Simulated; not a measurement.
# One crystal, many levels of theory: NiS2 (pentagonal sheet)

Aim: the gap of NiS2 (pentagonal sheet) at several levels of theory on one structure, with the time that each takes.

Main program and level: unnamed code; density functionals, hybrids and G0W0, plane waves, PAW.

Most raw output is cut from this account.

In doubt: one-shot GW on d or f shells is unsure (steps 6, 7), so the values of those runs are not to be relied on; masses and optical values from hybrid runs of this build are listed as unsure, which bears on the screening that GW takes from such a start.

## (1) Starting point

The cell holds 6 atoms: 2 Ni and 4 S. Cell: a = 5.219 Å, b = 5.330 Å, c = 25.500 Å, α = 90.0°, β = 90.0°, γ = 90.0°. Vacuum lies along c.

The structure was relaxed with PBE. The runs that relaxed it are not among those shown. The default PAW set here is soft_2. Its files were made with PBE. The Coulomb interaction is cut off across the vacuum.

## (2) PBE on the 4×4×1 mesh

Levels along a band path and on the mesh show where this functional puts the band edges.

This step: DFT, PBE, plane waves, PAW.

input.yaml reads:

```yaml
crystal:
  lattice:
    - [5.2194619928, 0.0, 0.0]
    - [0.0, 5.3295523512, 0.0]
    - [0.0, 0.0, 25.5]
  atoms:
    - { symbol: Ni, position: [0.0, 0.0, 0.5] }
    - { symbol: Ni, position: [0.5, 0.5, 0.5] }
    - { symbol: S, position: [0.1173714194, 0.3756028485, 0.4774467022] }
    - { symbol: S, position: [0.8826285806, 0.6243971515, 0.5225532978] }
    - { symbol: S, position: [0.3826285806, 0.8756028485, 0.4774467022] }
    - { symbol: S, position: [0.6173714194, 0.1243971515, 0.5225532978] }
  periodic: [true, true, false]
kpoints:
  mp_grid: { grid: [4, 4, 1] }
  band_path:
    path: [[0, 0, 0], [0.5, 0, 0], [0.5, 0.5, 0], [0, 0.5, 0], [0, 0, 0]]
    npoints: 10
hamiltonian:
  xc: pbe
scf:
  occupations: { method: fermi_dirac, width: 0.02 }
  n_extra_bands: 6
output:
  eigenvalues: true
  write_density: true
  write_potential: true
  elf: true
  volumetric_format: npy
```

Command:

```
$ dft run input.yaml --threads 8 --pin off --max-ram 17510MiB --backend cpu --events-out ev --progress --plain --runs-dir out
```

Run time: 5 s. Hardware: 8 threads of Intel Xeon 6975P-C (Granite Rapids), shared host; peak memory 1.6 GiB; 32 s of CPU time.

Numbers from this step:

```
filled bands                    : 30
gap                             : 0.8139 eV
valence top at                  : Γ
conduction bottom at            : S
least direct gap                : 1.214 eV
cell height                     : 25.5 Å
thickness between outer atoms   : 1.150 Å
ionisation potential (top face) : 5.285 eV
electron affinity (top face)    : 4.471 eV
```

Over mesh and path the gap is 0.814 eV, from k = Γ to k = (0.500, 0.500, 0.000). The least direct gap found is 1.214 eV, at k = (0.300, 0.000, 0.000). The program's warnings for this run: xc potential rough in thin density.

## (3) PBE+SOC on the 4×4×1 mesh

This run has two-component orbitals with spin-orbit coupling.

This step: DFT, PBE with spin-orbit coupling, plane waves, PAW.

Changes to input.yaml since step 2:

```diff
@@ -22,8 +22,7 @@
   occupations: { method: fermi_dirac, width: 0.02 }
-  n_extra_bands: 6
+  n_extra_bands: 12
+magnetization:
+  noncollinear: true
+  spin_orbit: true
 output:
   eigenvalues: true
-  write_density: true
-  write_potential: true
-  elf: true
-  volumetric_format: npy
```

Run time: 39 s. Hardware: 8 threads; peak memory 5.2 GiB.

Numbers from this step:

```
filled bands                    : 60
gap                             : 0.7998 eV
valence top at                  : Γ
conduction bottom at            : S
least direct gap                : 1.211 eV
cell height                     : 25.5 Å
thickness between outer atoms   : 1.150 Å
ionisation potential (top face) : 5.280 eV
electron affinity (top face)    : 4.480 eV
```

Over mesh and path the gap is 0.800 eV, from k = Γ to k = (0.500, 0.500, 0.000). The least direct gap found is 1.211 eV, at k = (0.300, 0.000, 0.000). PBE+SOC against PBE: 0.800 − 0.814 = −0.014 eV, with the same mesh, set of files (read in its fully relativistic form for the spin-orbit run) and cutoff, and both edges at the same k points.

## (4) HSE06 on the 2×2×1 mesh

HSE06 mixes in a quarter of exact exchange at short range.

This step: DFT, HSE06, plane waves, PAW.

Changes to input.yaml since step 3:

```diff
@@ -14,15 +14,22 @@
 kpoints:
-  mp_grid: { grid: [4, 4, 1] }
+  mp_grid: { grid: [2, 2, 1] }
   band_path:
-    path: [[0, 0, 0], [0.5, 0, 0], [0.5, 0.5, 0], [0, 0.5, 0], [0, 0, 0]]
-    npoints: 10
+    path:
+      - [0.0, 0.0, 0.0]
+      - [0.5, 0.0, 0.0]
+      - [0.5, 0.5, 0.0]
+      - [0.0, 0.5, 0.0]
+      - [0.3, 0.0, 0.0]
+    npoints: 1
 hamiltonian:
-  xc: pbe
+  xc: hse06
 scf:
-  occupations: { method: fermi_dirac, width: 0.02 }
-  n_extra_bands: 12
-magnetization:
-  noncollinear: true
-  spin_orbit: true
+  occupations: { method: fixed }
+  n_extra_bands: 6
+  convergence: { dr2_threshold: 1.0e-10 }
 output:
   eigenvalues: true
+  write_density: true
+  write_potential: true
+  elf: true
+  volumetric_format: npy
```

Elapsed: 39 s, on 8 threads; peak memory 1.7 GiB.

This step gave:

```yaml
gap: 2.460 eV
valence_top_at: k = (0.300, 0.000, 0.000)
conduction_bottom_at: S
least_direct_gap: 2.680 eV
ionisation_potential_top_face: 6.338 eV
electron_affinity_top_face: 3.878 eV
exact_exchange_fraction: 0.25
```

Over mesh and listed points the gap is 2.460 eV, from k = (0.300, 0.000, 0.000) to k = (0.500, 0.500, 0.000). The least direct gap found is 2.680 eV, at k = (0.300, 0.000, 0.000). On the 2×2×1 mesh alone the same run gives 2.545 eV, so that mesh misses an edge of HSE06: 2.545 − 2.460 = +0.085 eV. HSE06 against PBE: 2.460 − 0.814 = +1.646 eV. The runs also differ in mesh (4×4×1 and 2×2×1), and the valence top lies at another k point, so how much of this comes from the functional alone is not known. The program's warnings for this run: xc potential rough in thin density.

## (5) PBE0 on the 2×2×1 mesh

PBE0 mixes in a quarter of exact exchange at all distances.

This step: DFT, PBE0, plane waves, PAW.

Changes to input.yaml since step 4:

```diff
@@ -24,3 +24,3 @@
 hamiltonian:
-  xc: hse06
+  xc: pbe0
 scf:
@@ -28,3 +28,2 @@
   n_extra_bands: 6
-  convergence: { dr2_threshold: 1.0e-10 }
 output:
```

Wall time 72 s (8 threads); peak memory 1.6 GiB; 6.2 min of CPU time.

This step gave:

```
gap                             : 3.192 eV
valence top at                  : k = (0.300, 0.000, 0.000)
conduction bottom at            : S
least direct gap                : 3.401 eV
ionisation potential (top face) : 6.707 eV
electron affinity (top face)    : 3.514 eV
exact-exchange fraction         : 0.25
```

Over mesh and listed points the gap is 3.192 eV, from k = (0.300, 0.000, 0.000) to k = (0.500, 0.500, 0.000). The least direct gap found is 3.401 eV, at k = (0.300, 0.000, 0.000). On the 2×2×1 mesh alone the same run gives 3.311 eV, so that mesh misses an edge of PBE0: 3.311 − 3.192 = +0.119 eV. PBE0 against HSE06: 3.192 − 2.460 = +0.732 eV, with the same mesh, files and cutoff, and both edges at the same k points. The program's warnings for this run: xc potential rough in thin density.

## (6) G0W0@PBE, 4×4×1 mesh, 844 empty bands, screening to 65 eV

G0W0 replaces the xc potential by a self-energy built once from the orbitals of the start. Levels are corrected in the window of bands that the input names, at points of the mesh.

This step: G0W0 on PBE, plane waves, PAW.

input.yaml reads:

```yaml
crystal:
  lattice:
    - [5.2194619928, 0.0, 0.0]
    - [0.0, 5.3295523512, 0.0]
    - [0.0, 0.0, 25.5]
  atoms:
    - { symbol: Ni, position: [0.0, 0.0, 0.5] }
    - { symbol: Ni, position: [0.5, 0.5, 0.5] }
    - { symbol: S, position: [0.1173714194, 0.3756028485, 0.4774467022] }
    - { symbol: S, position: [0.8826285806, 0.6243971515, 0.5225532978] }
    - { symbol: S, position: [0.3826285806, 0.8756028485, 0.4774467022] }
    - { symbol: S, position: [0.6173714194, 0.1243971515, 0.5225532978] }
  periodic: [true, true, false]
kpoints:
  mp_grid: { grid: [4, 4, 1] }
hamiltonian:
  xc: pbe
scf:
  occupations: { method: fixed }
  convergence: { dr2_threshold: 1.0e-10 }
gw:
  n_empty_bands: 844
  ecut_chi: 65.0
  qp_bands: [v2, c2]
  qp_kpoints: band_edges
  screening: { model: contour_deformation }
```

It took 4.3 min on 8 threads; peak memory 13 GiB.

Numbers from this step:

| Item | Value |
| --- | --- |
| bands summed | 874 |
| plane waves in the screening matrix | 853 |
| G0W0 gap over the corrected points | 1.928 eV |
| k of the valence top | 0, 0, 0 |
| k of the conduction bottom | -0.5, -0.5, 0 |
| starting gap on the mesh | 0.8139 eV |
| Z at the valence top | 0.6146 |
| Z at the conduction bottom | 0.6431 |
| least direct G0W0 gap over the corrected points | 2.205 eV |

Over all 9 irreducible mesh points the G0W0 gap is 1.928 eV, from k = Γ to k = (-0.500, -0.500, 0.000). The PBE gap of this run on the mesh is 0.814 eV. The two states that bound the G0W0 gap lie that far apart at the start, so the correction of the gap is 1.928 − 0.814 = +1.114 eV. The program marks 8 of the 36 corrected levels as in doubt (Z under floor), neither edge state among them.

## (7) G0W0@HSE06, 4×4×1 mesh, 392 empty bands, screening to 39 eV

This step: G0W0 on HSE06, plane waves, PAW.

Changes to input.yaml since step 6:

```diff
@@ -16,9 +16,8 @@
 hamiltonian:
-  xc: pbe
+  xc: hse06
 scf:
   occupations: { method: fixed }
-  convergence: { dr2_threshold: 1.0e-10 }
 gw:
-  n_empty_bands: 844
-  ecut_chi: 65.0
+  n_empty_bands: 392
+  ecut_chi: 39.0
   qp_bands: [v2, c2]
```

The job ended after 11 min (8 threads; peak memory 16 GiB; 69 min of CPU time).

Numbers from this step:

```
bands summed                                    : 422
plane waves in the screening matrix             : 405
G0W0 gap over the corrected points              : 3.912 eV
k of the valence top                            : 0.25, 0, 0
k of the conduction bottom                      : -0.5, -0.5, 0
starting gap on the mesh                        : 2.471 eV
Z at the valence top                            : 0.7388
Z at the conduction bottom                      : 0.7384
least direct G0W0 gap over the corrected points : 3.972 eV
```

Over all 9 irreducible mesh points the G0W0 gap is 3.912 eV, from k = (0.250, 0.000, 0.000) to k = (-0.500, -0.500, 0.000). The HSE06 gap of this run on the mesh is 2.471 eV. The two states that bound the G0W0 gap lie that far apart at the start, so the correction of the gap is 3.912 − 2.471 = +1.441 eV. G0W0@HSE06 against G0W0@PBE with 422 bands (a further run, in the table below): 3.912 − 2.154 = +1.758 eV. Mesh, set of files and cutoffs are the same, but the valence top lies at another k point, so this need not be the shift of one pair of states.

## (8) The ladder

Each gap is the least one over the points named; times are wall times on shared hosts, not benchmarks. A G0W0 time includes the run's own self-consistent start. Runs with listed points see these and the mesh alone, so an edge that moves elsewhere is missed. Rows marked * are further runs, not shown as steps, whose inputs differ from the G0W0 step on the same start in the columns given; solver thresholds can differ too. Symmetry makes (0.500, 0.500, 0.000) and (-0.500, -0.500, 0.000) one point.

```tsv
level	mesh	files, cutoff	bands summed, screening	points	gap (eV)	valence top	conduction bottom	least direct gap (eV)	time
PBE	4×4×1	soft_2 PAW, 420 eV	-	mesh and path	0.814	Γ	(0.500, 0.500, 0.000)	1.214	5 s
PBE+SOC	4×4×1	soft_2 PAW, 420 eV	-	mesh and path	0.800	Γ	(0.500, 0.500, 0.000)	1.211	39 s
HSE06	2×2×1	soft_2 PAW, 420 eV	-	mesh and listed points	2.460	(0.300, 0.000, 0.000)	(0.500, 0.500, 0.000)	2.680	39 s
PBE0	2×2×1	soft_2 PAW, 420 eV	-	mesh and listed points	3.192	(0.300, 0.000, 0.000)	(0.500, 0.500, 0.000)	3.401	72 s
G0W0@PBE*	4×4×1	soft_2 PAW, 420 eV	168, 19.5 eV	all 9 irreducible mesh points	2.512	(0.250, 0.000, 0.000)	(-0.500, -0.500, 0.000)	2.753	25 s
G0W0@PBE*	4×4×1	soft_2 PAW, 420 eV	422, 39 eV	all 9 irreducible mesh points	2.154	Γ	(-0.500, -0.500, 0.000)	2.398	1.8 min
G0W0@PBE	4×4×1	soft_2 PAW, 420 eV	874, 65 eV	all 9 irreducible mesh points	1.928	Γ	(-0.500, -0.500, 0.000)	2.205	4.3 min
G0W0@PBE*	4×4×1	soft_2 PAW, 420 eV	1580, 97.5 eV	all 9 irreducible mesh points	1.802	Γ	(-0.500, -0.500, 0.000)	2.114	22 min
G0W0@PBE*	2×2×1	soft_2 PAW, 420 eV	422, 39 eV	all 4 irreducible mesh points	2.095	Γ	(-0.500, -0.500, 0.000)	2.347	17 s
G0W0@HSE06	4×4×1	soft_2 PAW, 420 eV	422, 39 eV	all 9 irreducible mesh points	3.912	(0.250, 0.000, 0.000)	(-0.500, -0.500, 0.000)	3.972	11 min
```

## (9) Summary of results

```json
{"PBE, over mesh and path": "0.814 eV", "PBE+SOC, over mesh and path": "0.800 eV", "HSE06, over mesh and listed points": "2.460 eV", "PBE0, over mesh and listed points": "3.192 eV", "G0W0@PBE (874 bands, 4×4×1), over all 9 irreducible mesh points": "1.928 eV", "G0W0@HSE06, over all 9 irreducible mesh points": "3.912 eV", "known limits": "finite bands, screening cutoff and k mesh; no spin-orbit coupling in G0W0; no spin polarisation; screening cutoff under 40 eV in some runs; crude mesh"}
```

**Reading.** The rows run from 0.800 eV (PBE+SOC) to 3.912 eV (G0W0@HSE06). They differ in mesh, bands and screening cutoff of G0W0 and the points over which the gap was sought as well as in level, so only pairs that share these are like for like. PBE+SOC against PBE: 0.800 − 0.814 = −0.014 eV, with the same mesh, set of files (read in its fully relativistic form for the spin-orbit run) and cutoff, and both edges at the same k points. PBE0 against HSE06: 3.192 − 2.460 = +0.732 eV, with the same mesh, files and cutoff, and both edges at the same k points. G0W0@PBE (874 bands, 4×4×1) moves the gap of its own start on the mesh by 1.928 − 0.814 = +1.114 eV, between the same two levels. Both edges that PBE shows over mesh and path lie at k points where levels were corrected. Levels at other points were not corrected, so a lower G0W0 gap elsewhere in the zone is not ruled out. G0W0@HSE06 moves the gap of its own start on the mesh by 3.912 − 2.471 = +1.441 eV, between the same two levels. Over mesh and listed points, HSE06 puts the valence top at k = (0.300, 0.000, 0.000), where no G0W0 correction was computed. The G0W0 gap over the whole zone is therefore not known from this run; at its settings it can only be equal to or under the 3.912 eV found, and no correction is carried over from another point. For the start itself the gap is 2.460 eV over mesh and listed points and 2.471 eV on the mesh of the G0W0 run, in runs that differ in mesh (2×2×1 and 4×4×1). What spin-orbit coupling does to the G0W0 levels was not computed, so no sum with the G0W0 gap is formed. For G0W0@PBE: from 168 bands and 19.5 eV to 1580 bands and 97.5 eV the gap moves by 1.802 − 2.512 = −0.710 eV (rung by rung 2.512, 2.154, 1.928, 1.802 eV); bands and screening cutoff rise together, so their parts are not told apart. The states that bound the gap change along the series, so no limit is drawn and it is not known. The other G0W0 rows are shown at one basis each (422 bands), so their distance from the limit is not known here. With the 2×2×1 mesh in place of the 4×4×1 mesh and all else as in the G0W0@PBE row with 422 bands, the gap differs by 2.095 − 2.154 = −0.059 eV, and that of the start by 0.799 − 0.814 = −0.015 eV. For G0W0@PBE (874 bands, 4×4×1): the program marks 8 of the 36 corrected levels as in doubt (Z under floor), neither edge state among them. The G0W0 runs are scalar-relativistic. The runs have no spin polarisation, and the cell holds Ni; whether a magnetic state lies lower is not shown here. Where d states form a band edge, one-shot GW is known to depend on its start; the orbital character of the edges was not analysed here. G0W0 is shown with one set of atomic data (soft_2 PAW), so the error from the files is not known here. A screening cutoff under 40 eV is crude: G0W0@HSE06 with 422 bands at 39 eV, G0W0@PBE with 168 bands at 19.5 eV and G0W0@PBE with 422 bands at 39 eV. The 2×2×1 mesh is crude for this cell: the images of its supercell lie only 10 Å apart.

[Paths, hosts, dates, memory and timing lines, banners, echoed tables and standing remarks are left out of the program output.]

[Logs are printed without paths, hosts, clocks, repeated set-up lines and the standing remarks that a program may print on its own settings, such as how far it seeks lower states.]

[Runs of the session that timed out or met a known fault of the program may be left out.]

[Cells called generated may have been cut or substituted from an entry of the Crystallography Open Database or the Materials Project.]

[Hosts, paths, dates, database ids (printed as entryN), source tags and the programs' standing remarks are cut or masked in the printed files.]
